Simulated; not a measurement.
**The 2H-WSTe bilayer (2H stacking) between two gates**

How do the bands of the 2H-WSTe bilayer (2H stacking) follow a displacement field between two gates?

Main program and level: unnamed code; plane-wave DFT, PBE-D3(BJ), built-in PAW.

Report form: the programs' logs are mostly left out.

### Step 1. The structure

The cell holds 6 atoms: 2 Te, 2 W and 2 S. Cell: a = 3.365 Å, b = 3.365 Å, c = 52.177 Å, α = 90.0°, β = 90.0°, γ = 120.0°. Regions: layer 1: 2H-WSTe, 3 atoms (1 Te, 1 W and 1 S); layer 2: 2H-WSTe, 3 atoms (1 Te, 1 W and 1 S). Vacuum lies along c.

### Step 2. Relaxing the slab

The starting cell is a guess, so the in-plane lattice and the atoms are relaxed first, with the slab cut off from its images along the normal.

Contents of input.yaml:

```yaml
crystal:
  lattice:
    - [3.365, 0.0, 0.0]
    - [-1.6825, 2.9141754837, 0.0]
    - [0.0, 0.0, 52.1773003816]
  atoms:
    - { symbol: Te, position: [0.3333333333, 0.6666666667, 0.3986407853] }
    - { symbol: W, position: [0.0, 0.0, 0.4388139779] }
    - { symbol: S, position: [0.3333333333, 0.6666666667, 0.4698144598] }
    - { symbol: Te, position: [0.0, 0.0, 0.5301855402] }
    - { symbol: W, position: [0.3333333333, 0.6666666667, 0.5703587328] }
    - { symbol: S, position: [0.0, 0.0, 0.6013592147] }
  periodic: [true, true, false]
kpoints:
  mp_grid: { grid: [12, 12, 1] }
hamiltonian:
  xc: pbe
  dispersion: d3bj
scf:
  occupations: { method: fermi_dirac, width: 0.05 }
  convergence: { dr2_threshold: 1.0e-09 }
relax:
  f_tol: 0.004
  max_steps: 90
  cell: {}
output:
  write_potential: true
  write_density: true
  volumetric_format: npy
```

Started as:

```sh
$ dft run input.yaml --threads 4 --pin off --max-ram 6144MiB --backend cpu --events-out ev --progress --plain --runs-dir out
```

Elapsed: 62 s, on 4 threads of AMD EPYC 9R14 (Zen 4), shared host; peak memory 1.1 GiB.

The steps of the relaxation:

| step | energy less that of the first step (eV) | largest force component (eV/Å) | volume (Å³) |
| --- | --- | --- | --- |
| 1 | 0.0000 | 2.1596 | 511.66 |
| 2 | -0.7418 | 0.8967 | 503.13 |
| 3 | -0.8082 | 0.1424 | 498.45 |
| 4 | -0.8066 | 0.0538 | 499.76 |
| 5 | -0.8115 | 0.0143 | 499.31 |
| 6 | -0.8116 | 0.0033 | 499.58 |
| 7* | -0.8110 | 0.0033 | 499.58 |

Relaxation steps marked * repeat the geometry before them on a plane-wave basis chosen anew for their cell, so energy and pressure can jump there. Relaxation step 4 was tried and not accepted.

Forces are held to the 6 operations that the run works with; a distortion that breaks them can't arise in this run.

| cell as run | before | after | change |
| --- | --- | --- | --- |
| a (Å) | 3.365 | 3.325 | -1.2 % |
| b (Å) | 3.365 | 3.325 | -1.2 % |

The atoms that moved most (Å, along periodic axes as changes of fractional coordinates times the final cell, across vacuum about the mean position):

| atom | dx | dy | dz | length |
| --- | --- | --- | --- | --- |
| Te1 | 0.000 | 0.000 | 0.356 | 0.356 |
| S6 | 0.000 | 0.000 | -0.340 | 0.340 |
| W5 | 0.000 | 0.000 | -0.210 | 0.210 |
| W2 | 0.000 | 0.000 | 0.179 | 0.179 |
| S3 | 0.000 | 0.000 | 0.050 | 0.050 |
| Te4 | 0.000 | 0.000 | -0.035 | 0.035 |

The relaxed structure:

```xyz
6
Lattice="3.3250 0.0000 0.0000 -1.6625 2.8796 0.0000 0.0000 0.0000 52.1773" Properties=species:S:1:pos:R:3
Te    0.0000    1.9197   21.1557
W     0.0000    0.0000   23.0755
S     0.0000    1.9197   24.5634
Te    0.0000    0.0000   27.6284
W     0.0000    1.9197   29.5503
S     0.0000    0.0000   31.0373
```

This step gave:

```yaml
energy_at_zero_smearing: -36538.3580 eV
```

The lattice constant a goes from 3.365 to 3.325 Å.

### Step 3. Gated layer, displacement field 0, start network

The slab is cut off from its images along the normal. Two sheets of opposite charge stand for the gates, so the stack stays neutral in a displacement field; barriers ahead of the sheets keep electrons from leaking to them. The uncharged case sets the zero.

The cell differs from the one that the last finished run ended in (c 52.177 → 50.482 Å).

Contents of input.yaml:

```yaml
crystal:
  lattice:
    - [3.3250437666, 0.0, 0.0]
    - [-1.6625218833, 2.8795723706, 0.0]
    - [0.0, 0.0, 50.4816778812]
  atoms:
    - { symbol: Te, position: [0.3333333333, 0.6666666667, 0.4021260951] }
    - { symbol: W, position: [0.0, 0.0, 0.4401567056] }
    - { symbol: S, position: [0.3333333333, 0.6666666667, 0.4696298567] }
    - { symbol: Te, position: [0.0, 0.0, 0.5303453163] }
    - { symbol: W, position: [0.3333333333, 0.6666666667, 0.5684165419] }
    - { symbol: S, position: [0.0, 0.0, 0.5978739049] }
  periodic: [true, true, false]
  symmetry: { detect: true }
kpoints:
  mp_grid: { grid: [24, 24, 1] }
  band_path:
    path: [[0, 0, 0], [0.5, 0, 0], [0.33333333, 0.33333333, 0], [0, 0, 0]]
    npoints: 16
hamiltonian:
  xc: pbe
  dispersion: d3bj
scf:
  occupations: { method: fermi_dirac, width: 0.02585 }
  convergence: { dr2_threshold: 1.0e-10 }
output:
  forces: true
  eigenvalues: true
  dos: { projected: true, e_range: [-3, 3], de: 0.01 }
  write_potential: true
  write_density: true
  volumetric_format: npy
  elf: true
external_charges:
  - { charge: 0, barrier: 10, axis: 3, height: 34.682, sigma: 0.25 }
  - { charge: 0, barrier: 10, axis: 3, height: 15.8, sigma: 0.25 }
```

Run time: 44 s. Hardware: 4 threads; peak memory 1.6 GiB; 2.9 min of CPU time.

This step gave:

```yaml
energy_at_zero_smearing: -36538.3579 eV
gap_along_the_path: 0.1120 eV
smallest_direct_gap_along_the_path: 0.5626 eV
gap_the_smaller_of_path_and_mesh: 0.1120 eV
potential_beyond_the_upper_barrier_and_gate_less_the_barrier_from_the_fermi_level: 5.651 eV
```

Running mean over a fixed 2.7 Å (it still follows the layers) of the planar mean; beyond a gate it holds the 10 eV model barrier. Table of electron's electrostatic potential energy less the Fermi level by z:

z (Å), electron's electrostatic potential energy less the Fermi level (eV) and a bar from the least value:
```
        4       13.1 ###########################
        6       13.1 ###########################
        8       13.1 ###########################
       10       13.1 ###########################
       12       13.1 ###########################
       14       13.1 ###########################
       16        7.3 #####################
       18        2.4 ###############
       20       -3.2 ########
       22      -10.7 
       24       -4.3 #######
       26       -0.7 ###########
       28       -8.4 ###
       30       -6.4 #####
       32        4.4 #################
       34        8.1 #####################
       36       15.2 ##############################
       38       15.7 ##############################
       40       15.7 ##############################
       42       15.7 ##############################
       44       15.7 ##############################
       46       15.7 ##############################
```

The density of states has structure finer than the step of the table below, so its rows give means over 0.2 eV, whole bins alone (the curve runs from -3 to 2.05 eV). Peaks (eV: height): -2.26: 9.60, -1.75: 14.2, -0.65: 9.96, 1.00: 8.96, 1.23: 8.51, 1.45: 8.49, 2.01: 8.41.

The density of states by energy, zero at the Fermi level of the run, which the smearing sets inside the gap; means over each step:

energy (eV), density of states (states/eV a cell) and a bar:
```
     -2.8        3.8 #################
     -2.6        3.5 ###############
     -2.4        2.8 ############
     -2.2        6.6 ##############################
     -2.0        4.4 ###################
     -1.8        6.1 ############################
     -1.6        4.3 ###################
     -1.4        2.1 ########
     -1.2        2.7 ###########
     -1.0        1.3 #####
     -0.8        1.9 ########
     -0.6        5.8 ##########################
     -0.4        1.7 ######
     -0.2        0.7 ##
      0.0        0.3 
      0.2        2.5 ##########
      0.4        3.5 ###############
      0.6        1.8 #######
      0.8        1.1 ####
      1.0        3.9 #################
      1.2        6.0 ###########################
      1.4        5.8 ##########################
      1.6        3.1 #############
      1.8        1.9 #######
```

Projected DOS per atom over height of the atomic layer and energy from the Fermi level. Layers: Te W S Te W S from below.

Values in states/eV, 22 rows by 6 columns, each cell a mean:
```
0.36 1.56 0.64 0.46 1.41 0.21
0.16 0.32 0.14 0.15 0.60 0.08
0.37 1.68 1.02 0.54 1.59 0.18
0.62 3.01 0.64 0.32 0.79 0.12
0.68 2.80 0.37 0.03 0.08 0.01
0.26 0.72 0.10 0.00 0.00 0.00
0.44 1.26 0.15 0.01 0.01 0.00
0.81 2.21 0.26 0.02 0.04 0.01
0.28 0.61 0.08 0.01 0.02 0.01
0.00 0.00 0.00 0.01 0.36 0.24
0.00 0.00 0.00 0.12 0.85 0.32
0.01 0.02 0.00 1.08 3.04 1.05
0.00 0.12 0.11 0.46 0.67 0.33
0.01 0.13 0.11 0.32 0.83 0.15
0.01 0.17 0.13 0.60 1.34 0.33
0.15 0.82 0.25 0.48 0.70 0.24
0.78 2.31 0.75 0.92 0.70 0.50
0.53 1.02 0.43 1.14 0.53 0.85
0.50 1.18 0.26 1.96 1.00 1.16
0.50 1.16 0.17 0.41 0.24 0.15
0.47 1.01 0.28 0.67 0.53 0.41
0.66 0.67 0.33 0.41 1.18 1.06
```
Columns: height of the atomic layer (Å) from 20.3 to 30.2 (not evenly spaced); rows upwards: energy from the Fermi level (eV) from -2.98 to 2.02.

Electronic bands along the path, in eV, zero at the Fermi level of the run, which the smearing sets inside the gap:

| point | band 33 | band 34 | band 35 | band 36 | band 37 | band 38 | band 39 | band 40 |
| --- | --- | --- | --- | --- | --- | --- | --- | --- |
| Γ | -0.92 | -0.92 | -0.81 | -0.05 | 1.47 | 1.47 | 2.57 | 2.57 |
| halfway | -2.19 | -1.83 | -1.15 | -0.82 | 0.36 | 1.16 | 1.47 | 2.07 |
| M | -2.18 | -1.91 | -1.03 | -0.74 | 0.87 | 1.05 | 1.97 | 2.19 |
| halfway | -2.74 | -2.27 | -1.62 | -0.48 | 0.61 | 1.36 | 1.67 | 2.00 |
| K | -3.30 | -2.29 | -1.52 | -0.38 | 0.18 | 1.12 | 1.34 | 2.10 |
| halfway | -2.03 | -1.77 | -1.72 | -0.56 | 0.12 | 0.99 | 1.17 | 1.83 |
| Γ | -0.92 | -0.92 | -0.81 | -0.05 | 1.47 | 1.47 | 2.57 | 2.57 |

ELF in the ca plane at fractional y = 0.667, with atoms of Te and S and W within 0.2 Å of it. It is the smooth field of the valence electrons, not physical close to the nuclei.

Ten even steps from '0' (0.00) to '9' (0.93), each cell a mean:
```
00000000000000001234442223223321015665555433
00000000000000001123332123212210015765455433
00000000000000124555554222235653114665565322
00000000000001467764456422478887401345553344
00000000000014688641135422686589710123433666
00000000000025788620024422672179920011223732
00000000000024788620024422674379820012323654
00000000000013578753345422588899611234543466
00000000000000246765555322357875203555554222
```
Columns run along c (16.0 Å, from fractional 0.26 to 0.58 of the cell), rows up along a (3.3 Å). Atoms in or near the plane, at fractional coordinates: Te at (0.40, 0.33), S at (0.47, 0.33), W at (0.57, 0.33).

Valence density in the ca plane at fractional y = 0.667, with atoms of Te and S and W within 0.2 Å of it. It is the smooth field of the valence electrons, not physical close to the nuclei.

Ten steps, logarithmic in the rise over the least value, from '0' (0 e/Å³) to '9' (14 e/Å³), each cell a mean:
```
00000000000001122223332211000122333222222332
00000000000001112223332111000123333222222332
00000000000011222222322222100112332222222222
00000000000123454322223343210011222235543221
00000000000125787422223444321001122357764211
00000000000136998532224424421001112467775210
00000000000135898422224434421001112367774210
00000000000124665322223444321011222346653211
00000000000012333222222332110012222223332222
```
Columns run along c (16.0 Å, from fractional 0.30 to 0.61 of the cell), rows up along a (3.3 Å). Atoms in or near the plane, at fractional coordinates: Te at (0.40, 0.33), S at (0.47, 0.33), W at (0.57, 0.33).

Electrostatic potential energy in the ca plane at fractional y = 0.667, with atoms of Te and S and W within 0.2 Å of it. With pseudopotentials it is smooth inside the atoms' cores, unlike the true potential.

Values in eV, 5 rows by 16 columns, each cell a mean:
```
  9   9   6  -1  -1  -2  -4  -6 -12 -17  -4  -1  -3 -18 -10  -5
  9   9   6  -1  -1  -2  -9 -14 -10 -12  -8  -3  -3 -12  -9 -14
  9   9   6  -1  -1  -3 -14  -6 -11  -9 -37 -16  -2  -4 -13 -43
  9   9   6  -1  -1  -3 -11   2 -13 -10 -39 -20  -1  -3 -15 -44
  9   9   6  -1  -1  -2 -13 -18 -10 -10 -18  -6  -2  -8  -9 -27
```
Columns run along c (16.0 Å, from fractional 0.26 to 0.58 of the cell; values clipped at the 3rd and 97th percentile), rows up along a (3.3 Å). Atoms in or near the plane, at fractional coordinates: Te at (0.40, 0.33), S at (0.47, 0.33), W at (0.57, 0.33).

The gap, the smaller of path and mesh, is 0.112 eV.

### Step 4. Gated layer, displacement field 0.543 V/nm

Changes to input.yaml since step 3:

```diff
@@ -28,3 +28,2 @@
   eigenvalues: true
-  dos: { projected: true, e_range: [-3, 3], de: 0.01 }
   write_potential: true
@@ -32,5 +31,6 @@
   volumetric_format: npy
-  elf: true
 external_charges:
   - { charge: 0, barrier: 10, axis: 3, height: 34.682, sigma: 0.25 }
+  - { charge: -0.002872, axis: 3, height: 36.182, sigma: 0.5 }
   - { charge: 0, barrier: 10, axis: 3, height: 15.8, sigma: 0.25 }
+  - { charge: 0.002872, axis: 3, height: 14.3, sigma: 0.5 }
```

The job ended after 49 s (4 threads; peak memory 1.5 GiB; 3.2 min of CPU time).

Numbers from this step:

```
energy at zero smearing                                                             : -36538.3496 eV
gap along the path                                                                  : 0.08883 eV
smallest direct gap along the path                                                  : 0.5471 eV
gap, the smaller of path and mesh                                                   : 0.08883 eV
potential beyond the upper barrier and gate, less the barrier, from the Fermi level : 5.929 eV
```

Electronic bands along the path, in eV, zero at the Fermi level of the run, which the smearing sets inside the gap:

| point | band 33 | band 34 | band 35 | band 36 | band 37 | band 38 | band 39 | band 40 |
| --- | --- | --- | --- | --- | --- | --- | --- | --- |
| Γ | -0.92 | -0.92 | -0.82 | -0.03 | 1.46 | 1.46 | 2.56 | 2.56 |
| halfway | -2.19 | -1.83 | -1.15 | -0.81 | 0.35 | 1.15 | 1.47 | 2.07 |
| M | -2.19 | -1.92 | -1.02 | -0.73 | 0.86 | 1.04 | 1.97 | 2.20 |
| halfway | -2.73 | -2.27 | -1.63 | -0.47 | 0.59 | 1.35 | 1.67 | 1.99 |
| K | -3.30 | -2.29 | -1.52 | -0.38 | 0.17 | 1.11 | 1.34 | 2.09 |
| halfway | -2.03 | -1.76 | -1.73 | -0.55 | 0.11 | 0.98 | 1.17 | 1.82 |
| Γ | -0.92 | -0.92 | -0.82 | -0.03 | 1.46 | 1.46 | 2.56 | 2.56 |

The gap, the smaller of path and mesh, is 0.089 eV.

### Step 5. Gated layer, displacement field 1.09 V/nm

Changes to input.yaml since step 4:

```diff
@@ -33,4 +33,4 @@
   - { charge: 0, barrier: 10, axis: 3, height: 34.682, sigma: 0.25 }
-  - { charge: -0.002872, axis: 3, height: 36.182, sigma: 0.5 }
+  - { charge: -0.005745, axis: 3, height: 36.182, sigma: 0.5 }
   - { charge: 0, barrier: 10, axis: 3, height: 15.8, sigma: 0.25 }
-  - { charge: 0.002872, axis: 3, height: 14.3, sigma: 0.5 }
+  - { charge: 0.005745, axis: 3, height: 14.3, sigma: 0.5 }
```

Elapsed: 47 s, on 4 threads; peak memory 1.4 GiB; 3.1 min of CPU time.

The gap, the smaller of path and mesh, is 0.069 eV.

### Step 6. Gated layer, displacement field 2.17 V/nm

Changes to input.yaml since step 5:

```diff
@@ -28,2 +28,3 @@
   eigenvalues: true
+  dos: { projected: true, e_range: [-3, 3], de: 0.01 }
   write_potential: true
@@ -31,6 +32,7 @@
   volumetric_format: npy
+  elf: true
 external_charges:
   - { charge: 0, barrier: 10, axis: 3, height: 34.682, sigma: 0.25 }
-  - { charge: -0.005745, axis: 3, height: 36.182, sigma: 0.5 }
+  - { charge: -0.01149, axis: 3, height: 36.182, sigma: 0.5 }
   - { charge: 0, barrier: 10, axis: 3, height: 15.8, sigma: 0.25 }
-  - { charge: 0.005745, axis: 3, height: 14.3, sigma: 0.5 }
+  - { charge: 0.01149, axis: 3, height: 14.3, sigma: 0.5 }
```

Wall time 52 s (4 threads); peak memory 1.6 GiB; 3.4 min of CPU time.

The density of states has structure finer than the step of the table below, so its rows give means over 0.1 eV, whole bins alone (the curve runs from -3 to 2.02 eV). Peaks (eV: height): -2.16: 8.81, -1.75: 17.7, -0.62: 11.0, 0.97: 10.0, 1.21: 8.45, 1.47: 9.30, 1.95: 8.55.

The density of states by energy, zero at the Fermi level of the run, which the smearing sets inside the gap; means over each step:

| energy (eV) | density of states (states/eV a cell) |
| --- | --- |
| -2.9 | 4.89 |
| -2.8 | 3.57 |
| -2.7 | 3.56 |
| -2.6 | 3.80 |
| -2.5 | 2.69 |
| -2.4 | 2.83 |
| -2.3 | 3.73 |
| -2.2 | 7.58 |
| -2.1 | 4.49 |
| -2.0 | 4.63 |
| -1.9 | 5.69 |
| -1.8 | 5.58 |
| -1.7 | 7.48 |
| -1.6 | 3.56 |
| -1.5 | 1.95 |
| -1.4 | 1.89 |
| -1.3 | 2.31 |
| -1.2 | 3.23 |
| -1.1 | 2.03 |
| -1.0 | 1.23 |
| -0.9 | 1.15 |
| -0.8 | 1.67 |
| -0.7 | 2.72 |
| -0.6 | 7.03 |
| -0.5 | 4.52 |
| -0.4 | 1.84 |
| -0.3 | 0.681 |
| -0.2 | 0.664 |
| -0.1 | 0.715 |
| 0.0 | 0.493 |
| 0.1 | 1.78 |
| 0.2 | 2.79 |
| 0.3 | 4.02 |
| 0.4 | 2.98 |
| 0.5 | 2.03 |
| 0.6 | 1.66 |
| 0.7 | 1.44 |
| 0.8 | 0.993 |
| 0.9 | 0.442 |
| 1.0 | 6.45 |
| 1.1 | 4.52 |
| 1.2 | 6.77 |
| 1.3 | 4.30 |
| 1.4 | 5.70 |
| 1.5 | 6.72 |
| 1.6 | 2.28 |
| 1.7 | 1.33 |
| 1.8 | 1.59 |
| 1.9 | 5.28 |

The gap, the smaller of path and mesh, is 0.038 eV.

(Continued in part 2 of 2.)

[Logs are printed without paths, hosts, clocks, repeated set-up lines and the standing remarks that a program may print on its own settings, such as how far it seeks lower states.]

[Hosts, paths, dates, database ids (printed as entryN), source tags and the programs' standing remarks are cut or masked in the printed files.]

[Maps of the electrostatic potential energy from the program leave out the sawtooth potential of an applied field or a dipole correction, so their vacuum need not be flat; planar profiles and work functions include it.]

[The density of states shown here was stored with 400 of the rows of the run's finer table, so its peaks can read low, often by over a quarter, or be missed, and its means over a window can be off by a tenth or more.]
